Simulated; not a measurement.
# Luttinger parameters and [110] hole masses of computed zinc-blende InP

A device simulator that treats holes in InP wants three Luttinger parameters, while a band calculation gives effective masses along chosen directions. Which parameters follow from the heavy- and light-hole masses along [100] and [111], and what masses do they then predict along [110], the direction that was left out? The first attempt below contains an error, which a check exposes and which is then corrected.

The structure was set up as a hypothetical one and relaxed with the r²SCAN functional; it is not a measured sample. Its space group, F-43m, and its two-atom primitive cell nevertheless leave only the zinc-blende arrangement, which is that of ordinary InP.

## The four-band Hamiltonian

At Γ the top of the valence band is a fourfold level with angular momentum j = 3/2. We keep only terms quadratic in k and leave out the coupling to the split-off band at finite k. Cubic symmetry then allows three constants. With hole energies counted positive downwards,

H = (ħ²/2m₀) [(γ₁ + 5γ₂/2)k² − 2γ₂ Σ kᵢ²Jᵢ² − 4γ₃ Σ kᵢkⱼ{JᵢJⱼ}]

Here the Jᵢ are the 4×4 matrices of spin 3/2, {JᵢJⱼ} = (JᵢJⱼ + JⱼJᵢ)/2, and the last sum runs over the three pairs i < j. The traceless part of H squares to a multiple of the unit matrix, so the levels come in two pairs:

E = (ħ²/2m₀) [γ₁k² ∓ 2√(γ₂²k⁴ + 3(γ₃² − γ₂²) Σ kᵢ²kⱼ²)]

The upper sign belongs to the heavy holes. The sum over pairs is 0 along [100], k⁴/4 along [110] and k⁴/3 along [111], which gives the inverse masses

[100]: m₀/m = γ₁ ∓ 2γ₂

[111]: m₀/m = γ₁ ∓ 2γ₃

[110]: m₀/m = γ₁ ∓ √(γ₂² + 3γ₃²)

The masses fix only the sizes of γ₂ and γ₃. Both are taken as positive, as is usual for this kind of valence band; the [110] masses do not depend on that choice.

Zinc blende has no inversion centre, so small terms linear and cubic in k also split the pairs. The masses used here are means over each pair, which removes the linear terms only to first order.

| quantity | symbol | value | unit | origin |
| --- | --- | --- | --- | --- |
| heavy-hole mass along [100] | m_hh^100 | 0.446 | m₀ | computed [1] |
| light-hole mass along [100] | m_lh^100 | 0.0982 | m₀ | computed [1] |
| heavy-hole mass along [111] | m_hh^111 | 1.01 | m₀ | computed [1] |
| light-hole mass along [111] | m_lh^111 | 0.0879 | m₀ | computed [1] |
| split-off energy (context) | Δ | 0.0931 | eV | computed [1] |
| fundamental gap, direct, from the Γ point to the Γ point (context) | E_g | 0.996 | eV | computed [1] |

[1] Computed: unnamed code, DFT r2SCAN, spin-orbit coupling, plane waves, PAW; PAW set soft_1.

## First attempt

Half the sum of the inverse [100] masses, in units of 1/m₀, gives γ₁:

γ₁ = (1/0.0982 + 1/0.446)/2 = 6.213

Half their difference gives γ₂:

γ₂ = (1/0.0982 − 1/0.446)/2 = 3.971

Before going on, we put the pair back into the heavy-hole formula:

γ₁ − 2γ₂ = 6.213 − 2 × 3.971 ≈ −1.7

This should have returned 1/0.446 ≈ 2.2. Instead the heavy band curves the wrong way.

## The missing factor

The sum of the two inverse masses is 2γ₁, so halving it was right. Their difference is (γ₁ + 2γ₂) − (γ₁ − 2γ₂) = 4γ₂, and it must be divided by four:

γ₂ = (1/0.0982 − 1/0.446)/4 = 1.985

Now γ₁ − 2γ₂ ≈ 2.2, as it must be. The [111] masses give γ₃ in the same way:

γ₃ = (1/0.0879 − 1/1.01)/4 = 2.597

Four masses determine three parameters, so one check is left over. The [111] masses give their own value of γ₁:

γ₁′ = (1/0.0879 + 1/1.01)/2 = 6.183

It lies 0.030 below the first value. We keep γ₁ = 6.213.

## The masses along [110]

The root for this direction is

R = √(1.985² + 3 × 2.597²) = 4.917

and the two masses are

mₕₕ¹¹⁰ = m₀/(6.213 − 4.917) = 0.772 m₀

mₗₕ¹¹⁰ = m₀/(6.213 + 4.917) = 0.0898 m₀

## Warping and the spherical average

The spherical approximation replaces γ₂ and γ₃ by the single average (2γ₂ + 3γ₃)/5. Twice this average, divided by γ₁, is the spherical coupling:

μ = (6 × 2.597 + 4 × 1.985)/(5 × 6.213) = 23.52/(5 × 6.213) = 0.757

What the average discards is measured by

δ = (γ₃ − γ₂)/γ₁ = (2.597 − 1.985)/6.213 = 0.0985

The heavy-hole mass is then the same in all directions:

m̄ₕₕ = m₀/[6.213 × (1 − 0.757)] = 0.662 m₀

The parameters also serve for a thin [001] layer. Its heavy-hole subband has J_z = ±3/2, for which the mean of Jₓ² is 3/4. The diagonal part of H for in-plane motion is therefore γ₁ + 5γ₂/2 − 3γ₂/2 = γ₁ + γ₂, and

mₕₕ∥ = m₀/(6.213 + 1.985) = 0.122 m₀

The holes that are heavy across the layer are light within it, as long as mixing with the light-hole subbands is neglected.

| step | symbol | value | unit |
| --- | --- | --- | --- |
| γ₁ from the [100] masses | γ_1 | 6.213 | – |
| γ₂ | γ_2 | 1.985 | – |
| γ₃ from the [111] masses | γ_3 | 2.597 | – |
| check: γ₁ from the [111] masses | γ_1' | 6.183 | – |
| root along [110] | R | 4.917 | – |
| heavy-hole mass along [110] | m_hh^110 | 0.772 | m₀ |
| light-hole mass along [110] | m_lh^110 | 0.0898 | m₀ |
| spherical coupling | μ | 0.757 | – |
| warping | δ | 0.0985 | – |
| heavy-hole mass in the spherical approximation | m̄_hh | 0.662 | m₀ |
| in-plane mass of the heavy-hole subband of a thin [001] layer, diagonal terms only | m_hh^∥ | 0.122 | m₀ |

## Against the computed [110] bands

The reference is the curvature of the bands along [110] from the same r²SCAN calculation with spin–orbit coupling. These curvatures were not used in the fit.

| quantity | by hand | reference | unit | hand value less reference |
| --- | --- | --- | --- | --- |
| heavy-hole mass along [110] | 0.772 | 0.807 (a) | m₀ | −0.035 (−4.3 %) |
| light-hole mass along [110] | 0.0898 | 0.0901 (a) | m₀ | −3.0×10⁻⁴ (−0.3 %) |
| heavy-hole mass along [110], spherical approximation | 0.662 | 0.807 (a) | m₀ | −0.145 (−18.0 %) |

(a) Full calculation, as in [1].

The four-band masses agree with the reference. For the heavy hole the miss is 4.3 %, and heavy masses taken from finite differences of level energies carry errors of a few per cent, in the fitted values as well as in the reference. The spare check on γ₁ shows how such errors grow: 0.030 is only half a per cent of γ₁, but about 2 % of the difference 6.213 − 4.917 that fixes the heavy mass. In the light mass, which rests on a sum, it amounts to about 0.3 %.

The spherical value is 18.0 % too low, well outside this scatter. The four-band value, from the same parameters without averaging, misses by only 4.3 %, so most of the gap comes from the averaging: one mass has to stand for a band whose mass runs from 0.446 m₀ along [100] to 1.01 m₀ along [111].

The comparison tests the band model, not the functional. A semilocal functional makes the gap too small, and the light-hole mass shrinks with the gap, so light holes in real InP are likely heavier than these.

The parameters hold for hole energies small against the split-off energy of 0.0931 eV. Nearer to it, the light-hole band bends through its coupling to the split-off band, and the heavy band flattens along [110].

## A rule of thumb

Fit γ₁, γ₂ and γ₃ to the [100] and [111] masses, put them back into the formulas they came from, and use [110] as the test. Here the heavy mass came out within 5 % and the light mass within 1 %; similar accuracy is a reasonable expectation for a zinc-blende semiconductor like this one. The rule needs heavy masses good to a few per cent, light masses good to about 1 % or better, because their errors are magnified in the difference that fixes the heavy mass, and hole energies well below the split-off energy. If the heavy mass changes by a factor of two between the axes, a single spherical mass will not do for a given direction.

Wall times in the study that this comes from, which may hold more runs than are used here (InP, 2 atoms, k-mesh 8×8×8, cutoff 500 eV), all on 4 threads of Intel Xeon at 2.50GHz (Skylake/Cascade Lake), shared host:

| run | level | runs | wall time |
| --- | --- | --- | --- |
| cell relaxation | r2SCAN | 2 | 7 to 15 s each |
| SCF and states at listed k-points, from a saved state | r2SCAN, spin-orbit | 1 | 39 s |

Each time is that of one step. Some steps read the files of earlier runs, which need not all be listed here.
